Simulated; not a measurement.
# 1T-SrI2 monolayer in a perpendicular field, part 2 of 4

Wanted: the out-of-plane response of the 1T-SrI2 monolayer. A positive field points along +c.

Plane-wave DFT, PBE-D3(BJ), built-in PAW (the session's first sound run).

So far. Step 2 (Relaxation): The lattice constant a goes from 4.522 to 4.719 Å.

### Step 3. Atoms held, field 0

A sawtooth potential applies the field, turning back in the middle of the vacuum. With the dipole correction the typed value is the field outside the slab. The induced dipole is small, so the SCF threshold is tight.

The cell differs from the one that the last finished run ended in (c 38.812 → 21.657 Å).

File input.yaml:

```yaml
crystal:
  lattice:
    - [4.7193385907, 0.0, 0.0]
    - [-2.3596692953, 4.0870671086, 0.0]
    - [0.0, 0.0, 21.6569412746]
  atoms:
    - { symbol: I, position: [0.6666666667, 0.3333333333, 0.4155711504] }
    - { symbol: Sr, position: [0.0, 0.0, 0.5] }
    - { symbol: I, position: [0.3333333333, 0.6666666667, 0.5844288496] }
kpoints:
  mp_grid: { grid: [12, 12, 1] }
  band_path:
    path: [[0, 0, 0], [0.5, 0, 0], [0.33333333, 0.33333333, 0], [0, 0, 0]]
    npoints: 16
hamiltonian:
  xc: pbe
  dispersion: d3bj
scf:
  occupations: { method: fermi_dirac, width: 0.02585 }
  convergence: { dr2_threshold: 1.0e-10 }
efield:
  axis: 3
  dipole_correction: true
  ramp_position: 0.97
  ramp_width: 0.06
  amplitude: 0
output:
  dos: { projected: true, e_range: [-6, 5] }
  bader: true
  write_potential: true
  write_density: true
  volumetric_format: npy
  elf: true
```

On the command line:

```console
dft run input.yaml --threads 4 --pin off --max-ram 6144MiB --backend cpu --events-out ev --progress --plain --runs-dir out
```

Numbers of over 12 decimals in the logs are rounded to 6 here.

Output:

```text
[...]
Crystal: 3 atoms, lattice volume = 417.725 Å³
Basis set: ecut = 420 eV, 8107 PW (Γ)
Bands: 27, of which v1, the nominal top of the filled ones, is band 22 counted from 1 (21 counted from 0)
Symmetry: 6 space group operations
k-points: 19 of 144 (time reversal used)
[...]
SCF iter   1: F=—  HF=-18575.759287 eV  |F-HF|=—  |Δ(HF+E_count)|=         —  Δρ=4.15e-4  dr2=1.39e-3  ethr=1.77e-3  p=0.000 e·Å  D=3.96e-14 V/Å  ΔV_dip=-0.00 eV  dr2_dipole=1.73e-9  V_vac-E_F(+/−)=4.73/4.73 eV  ⟨swp⟩=15.4  Hψ=3936  notcnv=0
efield: sawtooth ramp at fractional position 0.9700 (set: `efield.ramp_position`, or a place that a band, a saddle search or an elastic batch's reference lends), width 0.0600; the density the first Hamiltonian is built on has a dipole p = 0.000 e·Å; the dipole correction subtracts the counter field D = 3.96e-14 V/Å, which shifts the + side's vacuum level by -0.00 eV against the − side's; the planar-averaged density in the ramp window peaks in size at 5.5e-6 e/Å³
[...]
SCF iter   2: F=—  HF=-18575.763595 eV  |F-HF|=—  |Δ(HF+E_count)|=   4.31e-3  Δρ=3.10e-4  dr2=1.67e-3  ethr=3.16e-6  p=-0.000 e·Å  D=-1.22e-5 V/Å  ΔV_dip=0.00 eV  dr2_dipole=2.55e-9  V_vac-E_F(+/−)=4.76/4.76 eV  ⟨swp⟩=3.3  Hψ=1378  notcnv=0  defer=19
[...]
SCF iter  10: F=-18575.763787 eV  HF=-18575.763787 eV  |F-HF|=1.82e-11  |Δ(HF+E_count)|=  3.93e-10  Δρ=3.66e-8  dr2=8.08e-12  ethr=1.00e-12  p=-0.000 e·Å  D=-5.79e-8 V/Å  ΔV_dip=0.00 eV  dr2_dipole=7.38e-14  V_vac-E_F(+/−)=4.75/4.75 eV  ⟨swp⟩=10.5  Hψ=2226  notcnv=0
SCF 1 converged in 10 iterations: F = -18575.763787 eV  dr2 = 8.08e-12
[...]
NSCF: frozen V_eff on 49 k-points
efield: sawtooth ramp at fractional position 0.9700 (kept from the solve that this one continues, or follows in the run), width 0.0600; the density the first Hamiltonian is built on has a dipole p = -0.000 e·Å; the dipole correction subtracts the counter field D = -5.79e-8 V/Å, which shifts the + side's vacuum level by +0.00 eV against the − side's; the planar-averaged density in the ramp window peaks in size at 5.6e-6 e/Å³
[...]
SCF converged after 10 iterations
Free energy (F): -18575.763787 eV
[...]
Internal energy: -18575.763787 eV  (E = F + TS)
E sigma→0 (E₀):  -18575.763787 eV
Fermi energy:    -1.412937 eV
Dipole field:    D = 0.000000 V/Å  (p = 0.000000 e·Å, saw-weighted, corrected)
Work function:   Φ+ = 4.7454 eV   Φ− = 4.7454 eV
Levels:          The Fermi level and band energies are counted from a zero that moves with the ramp; work functions are not
[...]
--- Band table (eV; the first three rows and the last of 19) ---
  k-point 0: bands = [... 18 lower, -4.1431, -3.7440, -3.5164, -3.5164, 1.0938, 1.6385, 1.6385, 1.8921, ... 1 higher]
  k-point 1: bands = [... 18 lower, -4.1417, -3.6843, -3.6484, -3.5504, 1.2628, 1.5514, 1.7220, 1.9065, ... 1 higher]
  k-point 2: bands = [... 18 lower, -4.1383, -3.9551, -3.6396, -3.6287, 1.2517, 1.8218, 1.9514, 1.9894, ... 1 higher]
  k-point 18: bands = [... 18 lower, -4.6998, -4.1922, -4.0755, -4.0755, 1.9519, 2.0445, 2.0445, 3.3791, ... 1 higher]
--- Bader charges: 3 sites ---
  site symbol  charge [e]  shift [e]
     0      I     -0.7454     0.0000
     1     Sr      1.4908     0.0000
     2      I     -0.7454     0.0000
  estimated error of the sums over rays = 2.6e-4 e
```

Wall time 13 s (4 threads of Intel Xeon Platinum 8375C at 2.90GHz (Ice Lake), shared host); peak memory 0.84 GiB; 51 s of CPU time.

Numbers from this step:

- dipole along the normal: 4.50e-7 e·Å
- gap along the path: 4.208 eV
- smallest direct gap along the path: 4.610 eV
- ionisation energy, upper face: 6.849 eV
- electron affinity, upper face: 2.641 eV
- gap, the smaller of path and mesh: 4.208 eV

Running mean over a fixed 2.7 Å (it still follows the layers) of the planar mean; the ramp of the sawtooth is left out. Table of electron's electrostatic potential energy less the Fermi level by z:

| z (Å) | electron's electrostatic potential energy less the Fermi level (eV) |
| --- | --- |
| 3.0 | 4.75 |
| 3.5 | 4.75 |
| 4.0 | 4.75 |
| 4.5 | 4.74 |
| 5.0 | 4.74 |
| 5.5 | 4.74 |
| 6.0 | 4.70 |
| 6.5 | 4.56 |
| 7.0 | 3.99 |
| 7.5 | 3.05 |
| 8.0 | 2.01 |
| 8.5 | 0.781 |
| 9.0 | -0.619 |
| 9.5 | -2.86 |
| 10.0 | -4.41 |
| 10.5 | -4.81 |
| 11.0 | -4.87 |
| 11.5 | -4.60 |
| 12.0 | -3.52 |
| 12.5 | -1.25 |
| 13.0 | 0.401 |
| 13.5 | 1.63 |
| 14.0 | 2.75 |
| 14.5 | 3.71 |
| 15.0 | 4.45 |
| 15.5 | 4.68 |
| 16.0 | 4.73 |
| 16.5 | 4.74 |
| 17.0 | 4.74 |
| 17.5 | 4.75 |
| 18.0 | 4.75 |
| 18.5 | 4.75 |

The density of states has structure finer than the step of the table below, so its rows give means over 0.2 eV, whole bins alone (the curve runs from -6 to 3.26 eV). Peaks (eV: height): -3.60: 10.8, -3.52: 13.4, -3.30: 23.0, -2.86: 18.0, -2.77: 23.3, -2.55: 14.7, -2.22: 12.6.

Table of density of states by energy, zero at the Fermi level of the run, which the smearing sets inside the gap; means over each step:

| energy (eV) | density of states (states/eV a cell) |
| --- | --- |
| -4.0 | 0 |
| -3.8 | 2.27 |
| -3.6 | 7.50 |
| -3.4 | 2.64 |
| -3.2 | 5.52 |
| -3.0 | 2.78 |
| -2.8 | 15.7 |
| -2.6 | 10.2 |
| -2.4 | 6.68 |
| -2.2 | 4.63 |
| -2.0 | 0.0125 |
| -1.8 | 0 |
| -1.6 | 0 |
| -1.4 | 0 |
| -1.2 | 0 |
| -1.0 | 0 |
| -0.8 | 0 |
| -0.6 | 0 |
| -0.4 | 0 |
| -0.2 | 0 |
| 0.0 | 0 |
| 0.2 | 0 |
| 0.4 | 0 |
| 0.6 | 0 |
| 0.8 | 0 |
| 1.0 | 0 |
| 1.2 | 0 |
| 1.4 | 0 |
| 1.6 | 0 |
| 1.8 | 0 |
| 2.0 | 0.00986 |
| 2.2 | 1.63 |
| 2.4 | 2.06 |
| 2.6 | 3.09 |
| 2.8 | 2.29 |
| 3.0 | 1.92 |

Projected DOS per atom over height of the atomic layer and energy from the Fermi level. Layers: I Sr I from below.

Ten even steps from '0' (0.00 states/eV) to '9' (5.11 states/eV), each cell a mean:
```
000
000
000
000
000
000
000
000
000
000
000
000
000
707
909
404
313
000
000
000
000
000
```
Columns: height of the atomic layer (Å) from 9 to 12.7; rows upwards: energy from the Fermi level (eV) from -5.96 to 3.22.

The electronic bands at the labelled points (eV, zero at the Fermi level of the run, which the smearing sets inside the gap):

| point | band 19 | band 20 | band 21 | band 22 | band 23 | band 24 | band 25 | band 26 |
| --- | --- | --- | --- | --- | --- | --- | --- | --- |
| Γ | -2.73 | -2.33 | -2.10 | -2.10 | 2.51 | 3.05 | 3.05 | 3.31 |
| halfway | -2.82 | -2.72 | -2.34 | -2.25 | 2.45 | 3.47 | 3.69 | 3.69 |
| M | -2.71 | -2.69 | -2.60 | -2.55 | 2.10 | 3.94 | 3.98 | 4.52 |
| halfway | -2.88 | -2.77 | -2.65 | -2.61 | 2.53 | 3.82 | 3.91 | 4.62 |
| K | -3.29 | -2.78 | -2.66 | -2.66 | 3.36 | 3.46 | 3.46 | 4.79 |
| halfway | -2.88 | -2.77 | -2.48 | -2.27 | 2.78 | 3.03 | 3.76 | 4.02 |
| Γ | -2.73 | -2.33 | -2.10 | -2.10 | 2.51 | 3.05 | 3.05 | 3.31 |

ELF in the ca plane at fractional y = 0.000, with atoms of Sr within 0.2 Å of it. It is the smooth field of the valence electrons, not physical close to the nuclei.

Ten even steps from '0' (0.00) to '9' (0.85), each cell a mean:
```
00000000000000000000028955982000000000000000
00000000000000000001005999940010000000000000
00000000000000001234311366311343210000000000
00000000000000023577752000025777532000000000
00000000000000135788886200268888753100000000
00000000000000246788887411478888764200000000
00000000000000246788887311378888764200000000
00000000000000125678874100147887642100000000
00000000000000012456531122113565421000000000
00000000000000000122102799620122100000000000
00000000000000000000017988971000000000000000
00000000000000000000039922993000000000000000
```
Columns run along c (16.0 Å, from fractional 0.09 to 0.83 of the cell), rows up along a (4.7 Å). Atoms in or near the plane, at fractional coordinates: Sr at (0.50, 0.00).

Valence density in the ca plane at fractional y = 0.000, with atoms of Sr within 0.2 Å of it. It is the smooth field of the valence electrons, not physical close to the nuclei.

Ten steps, logarithmic in the rise over the least value, from '0' (0.0 e/Å³) to '9' (2.5 e/Å³), each cell a mean:
```
00000000000000000001147999974110000000000000
00000000000000000011235899853211000000000000
00000000000000000122223566432222100000000000
00000000000000001233333222233333210000000000
00000000000000001234443222234443210000000000
00000000000000012344443222234444321000000000
00000000000000012344443222234444311000000000
00000000000000001234433222233433210000000000
00000000000000001123333344333332110000000000
00000000000000000112224677642221100000000000
00000000000000000001136999963110000000000000
00000000000000000001147999974100000000000000
```
Columns run along c (16.0 Å, from fractional 0.09 to 0.83 of the cell), rows up along a (4.7 Å). Atoms in or near the plane, at fractional coordinates: Sr at (0.50, 0.00).

Electrostatic potential energy in the ca plane at fractional y = 0.000, with atoms of Sr within 0.2 Å of it. With pseudopotentials it is smooth inside the atoms' cores, unlike the true potential.

Ten even steps from '0' (-28 eV) to '9' (3 eV), each cell a mean:
```
99999999999999999999863000037899999999999999
99999999999999999999875200257899999999999999
99999999999999999999987655678999999999999999
99999999999999999999988877888999999999999999
99999999999999999998889988998889999999999999
99999999999999999988889999998888999999999999
99999999999999999998889999998889999999999999
99999999999999999999888888888899999999999999
99999999999999999999988766788999999999999999
99999999999999999999886422468899999999999999
99999999999999999999874000047899999999999999
99999999999999999999862000026899999999999999
```
Columns run along c (16.0 Å, from fractional 0.09 to 0.83 of the cell; values clipped at the 3rd and 97th percentile), rows up along a (4.7 Å). Atoms in or near the plane, at fractional coordinates: Sr at (0.50, 0.00).

The gap is 4.21 eV, with the valence edge 6.85 eV and the conduction edge 2.64 eV under the upper vacuum level. Spin-orbit coupling, left out in this run, matters for the bands of elements this heavy.

### Step 4. Atoms held, field 0.1 V/Å

input.yaml, as its differences from that of step 3:

```diff
@@ -25,6 +25,4 @@
   ramp_width: 0.06
-  amplitude: 0
+  amplitude: 0.1
 output:
-  dos: { projected: true, e_range: [-6, 5] }
-  bader: true
   write_potential: true
@@ -32,2 +30 @@
   volumetric_format: npy
-  elf: true
```

Output:

```text
[...]
Crystal: 3 atoms, lattice volume = 417.725 Å³
Basis set: ecut = 420 eV, 8107 PW (Γ)
Bands: 27, of which v1, the nominal top of the filled ones, is band 22 counted from 1 (21 counted from 0)
Symmetry: 6 space group operations
k-points: 19 of 144 (time reversal used)
[...]
k-point 0: bands = [... 18 lower, -4.1458, -3.7433, -3.5147, -3.5147, 1.0889, 1.6380, 1.6380, 1.8831, ... 1 higher]
  k-point 1: bands = [... 18 lower, -4.1446, -3.6854, -3.6451, -3.5486, 1.2574, 1.5502, 1.7215, 1.8985, ... 1 higher]
  k-point 2: bands = [... 18 lower, -4.1416, -3.9526, -3.6373, -3.6280, 1.2505, 1.8082, 1.9509, 1.9877, ... 1 higher]
  k-point 18: bands = [... 18 lower, -4.6716, -4.1905, -4.1083, -4.0418, 1.9508, 2.0423, 2.0454, 3.3495, ... 1 higher]
[key lines of the parts left out:]
SCF converged after 10 iterations
Free energy (F): -18575.766482 eV
Fermi energy:    -1.412441 eV
Dipole field:    D = 0.023351 V/Å  (p = 0.053907 e·Å, saw-weighted, corrected)
```

Elapsed: 9.6 s, on 4 threads; peak memory 0.76 GiB; 36 s of CPU time.

The dipole is 0.0539 e·Å, and the gap 4.205 eV.

### Step 5. Single point, field -0.1 V/Å

input.yaml, as its differences from that of step 4:

```diff
@@ -25,3 +25,3 @@
   ramp_width: 0.06
-  amplitude: 0.1
+  amplitude: -0.1
 output:
```

Output:

```text
[...]
Crystal: 3 atoms, lattice volume = 417.725 Å³
Basis set: ecut = 420 eV, 8107 PW (Γ)
Bands: 27, of which v1, the nominal top of the filled ones, is band 22 counted from 1 (21 counted from 0)
Symmetry: 6 space group operations
k-points: 19 of 144 (time reversal used)
[...]
k-point 0: bands = [... 18 lower, -4.1458, -3.7433, -3.5147, -3.5147, 1.0889, 1.6380, 1.6380, 1.8831, ... 1 higher]
  k-point 1: bands = [... 18 lower, -4.1446, -3.6854, -3.6451, -3.5486, 1.2574, 1.5502, 1.7215, 1.8985, ... 1 higher]
  k-point 2: bands = [... 18 lower, -4.1416, -3.9526, -3.6373, -3.6280, 1.2505, 1.8082, 1.9509, 1.9877, ... 1 higher]
  k-point 18: bands = [... 18 lower, -4.6716, -4.1905, -4.1083, -4.0418, 1.9508, 2.0423, 2.0454, 3.3495, ... 1 higher]
[key lines of the parts left out:]
SCF converged after 10 iterations
Free energy (F): -18575.766482 eV
Fermi energy:    -1.412441 eV
Dipole field:    D = -0.023351 V/Å  (p = -0.053907 e·Å, saw-weighted, corrected)
```

Elapsed: 9.2 s, on 4 threads; peak memory 0.78 GiB.

The dipole is -0.0539 e·Å, and the gap 4.205 eV.

### Step 6. Atoms held, field 0.5 V/Å

input.yaml, as its differences from that of step 5:

```diff
@@ -25,3 +25,3 @@
   ramp_width: 0.06
-  amplitude: -0.1
+  amplitude: 0.5
 output:
```

Output:

```text
[...]
Crystal: 3 atoms, lattice volume = 417.725 Å³
Basis set: ecut = 420 eV, 8107 PW (Γ)
Bands: 27, of which v1, the nominal top of the filled ones, is band 22 counted from 1 (21 counted from 0)
Symmetry: 6 space group operations
k-points: 19 of 144 (time reversal used)
[...]
k-point 0: bands = [... 18 lower, -4.2075, -3.7278, -3.4775, -3.4775, 0.8902, 1.3066, 1.6251, 1.6251, ... 1 higher]
  k-point 1: bands = [... 18 lower, -4.2089, -3.6863, -3.5925, -3.5088, 1.0106, 1.3877, 1.5568, 1.7087, ... 1 higher]
  k-point 2: bands = [... 18 lower, -4.2142, -3.9012, -3.6125, -3.5892, 1.1858, 1.3290, 1.8626, 1.9386, ... 1 higher]
  k-point 18: bands = [... 18 lower, -4.6086, -4.2108, -4.1532, -3.9060, 1.9246, 2.0207, 2.0340, 3.1614, ... 1 higher]
[key lines of the parts left out:]
SCF converged after 10 iterations
Free energy (F): -18575.831216 eV
Fermi energy:    -1.402558 eV
Dipole field:    D = 0.116923 V/Å  (p = 0.269915 e·Å, saw-weighted, corrected)
```

Elapsed: 11 s, on 4 threads; peak memory 0.78 GiB; 41 s of CPU time.

The dipole is 0.270 e·Å, and the gap 4.150 eV.

### Step 7. Single point, field -0.3 V/Å

input.yaml, as its differences from that of step 6:

```diff
@@ -25,4 +25,6 @@
   ramp_width: 0.06
-  amplitude: 0.5
+  amplitude: -0.3
 output:
+  dos: { projected: true, e_range: [-6, 5] }
+  bader: true
   write_potential: true
@@ -30 +32,2 @@
   volumetric_format: npy
+  elf: true
```

Output:

```text
[...]
Crystal: 3 atoms, lattice volume = 417.725 Å³
Basis set: ecut = 420 eV, 8107 PW (Γ)
Bands: 27, of which v1, the nominal top of the filled ones, is band 22 counted from 1 (21 counted from 0)
Symmetry: 6 space group operations
k-points: 19 of 144 (time reversal used)
[...]
k-point 2: bands = [... 18 lower, -4.1673, -3.9337, -3.6227, -3.6197, 1.2399, 1.6804, 1.9468, 1.9718, ... 1 higher]
  k-point 18: bands = [... 18 lower, -4.6278, -4.1773, -4.1676, -3.9734, 1.9423, 2.0340, 2.0430, 3.2723, ... 1 higher]
--- Bader charges: 3 sites ---
  site symbol  charge [e]  shift [e]
     0      I     -0.7333     0.0000
     1     Sr      1.4906     0.0000
     2      I     -0.7573     0.0000
  estimated error of the sums over rays = 2.6e-4 e
[key lines of the parts left out:]
SCF converged after 11 iterations
Free energy (F): -18575.788050 eV
Fermi energy:    -1.408715 eV
Dipole field:    D = -0.070087 V/Å  (p = -0.161796 e·Å, saw-weighted, corrected)
```

The job ended after 15 s (4 threads; peak memory 0.81 GiB; 56 s of CPU time).

The dipole is -0.162 e·Å, and the gap 4.186 eV.

### Step 8. Response, atoms held

This step: plane-wave DFT, PBE-D3(BJ), built-in PAW; response to a field along the normal, atoms held.

The dipoles give the slope, and the difference of two potentials shows where the field is screened.

Numbers from this step:

```
equivalent conductor thickness p/(ε₀AE) : 5.057 Å
distance between the outer atoms        : 3.657 Å
```

Table of dipole of the cell by applied field:

| applied field (V/Å) | dipole of the cell (e·Å) |
| --- | --- |
| -0.300 | -0.162 |
| -0.100 | -0.0539 |
| 0.000 | 4.5e-7 |
| 0.100 | 0.0539 |
| 0.500 | 0.270 |

Local field over the applied field, running mean. From the potentials at -0.1 and 0.1 V/Å; running mean over 2.5 Å. The local field over applied field by z:

z (Å), local field over applied field and a bar from the least value:
```
      4.5      0.999 ##############################
      5.0      0.996 ##############################
      5.5      0.988 ##############################
      6.0      0.965 #############################
      6.5      0.909 ###########################
      7.0      0.800 ######################
      7.5      0.652 #################
      8.0      0.489 ###########
      8.5      0.341 #####
      9.0      0.240 #
      9.5      0.210 
     10.0      0.226 #
     10.5      0.247 #
     11.0      0.249 #
     11.5      0.234 #
     12.0      0.213 
     12.5      0.224 #
     13.0      0.302 ###
     13.5      0.439 #########
     14.0      0.601 ###############
     14.5      0.757 #####################
     15.0      0.881 #########################
     15.5      0.952 ############################
     16.0      0.983 #############################
     16.5      0.994 ##############################
     17.0      0.998 ##############################
     17.5      0.999 ##############################
```

Electrons, planar mean, per unit field. The induced electron density by z:

z (Å), induced electron density (e/Å³ per V/Å) and a bar from the least value:
```
      4.5    0.00000 ###############
      5.0    0.00002 ###############
      5.5    0.00005 ###############
      6.0    0.00016 ###############
      6.5    0.00046 #################
      7.0    0.00121 ####################
      7.5    0.00253 ###########################
      8.0    0.00313 ##############################
      8.5    0.00150 ######################
      9.0    0.00054 #################
      9.5   -0.00033 #############
     10.0   -0.00121 #########
     10.5   -0.00074 ###########
     11.0    0.00040 ################
     11.5    0.00124 #####################
     12.0    0.00052 #################
     12.5    0.00001 ###############
     13.0   -0.00132 ########
     13.5   -0.00273 #
     14.0   -0.00293 
     14.5   -0.00157 #######
     15.0   -0.00064 ###########
     15.5   -0.00023 #############
     16.0   -0.00008 ##############
     16.5   -0.00002 ##############
     17.0   -0.00001 ##############
     17.5    0.00000 ##############
```

The smaller of the gaps on the path and on the k-mesh, counted as 0 under 0.03 eV; in a wide-gap layer a fall can come from a state in the tilted vacuum. The gap by applied field:

| applied field (V/Å) | gap (eV) |
| --- | --- |
| -0.300 | 4.19 |
| -0.100 | 4.21 |
| 0.000 | 4.21 |
| 0.100 | 4.21 |
| 0.500 | 4.15 |

By hand: between -0.1 and 0.1 V/Å the dipole changes by 0.1078 e·Å, a slope of 0.5391 e·Å²/V. A perfect conductor of thickness t has p = ε₀AEt, so t = 180.95 × 0.5391 / 19.288 = 5.06 Å (e/ε₀ = 180.95 V·Å, A in Å²).

The induced dipole is that of a conductor 5.06 Å thick.

(Part 2 of 4 ends here.)

[Logs are printed without paths, hosts, clocks, repeated set-up lines and the standing remarks that a program may print on its own settings, such as how far it seeks lower states.]

[Hosts, paths, dates, database ids (printed as entryN), source tags and the programs' standing remarks are cut or masked in the printed files.]

[Maps of the electrostatic potential energy from the program leave out the sawtooth potential of an applied field or a dipole correction, so their vacuum need not be flat; planar profiles and work functions include it.]
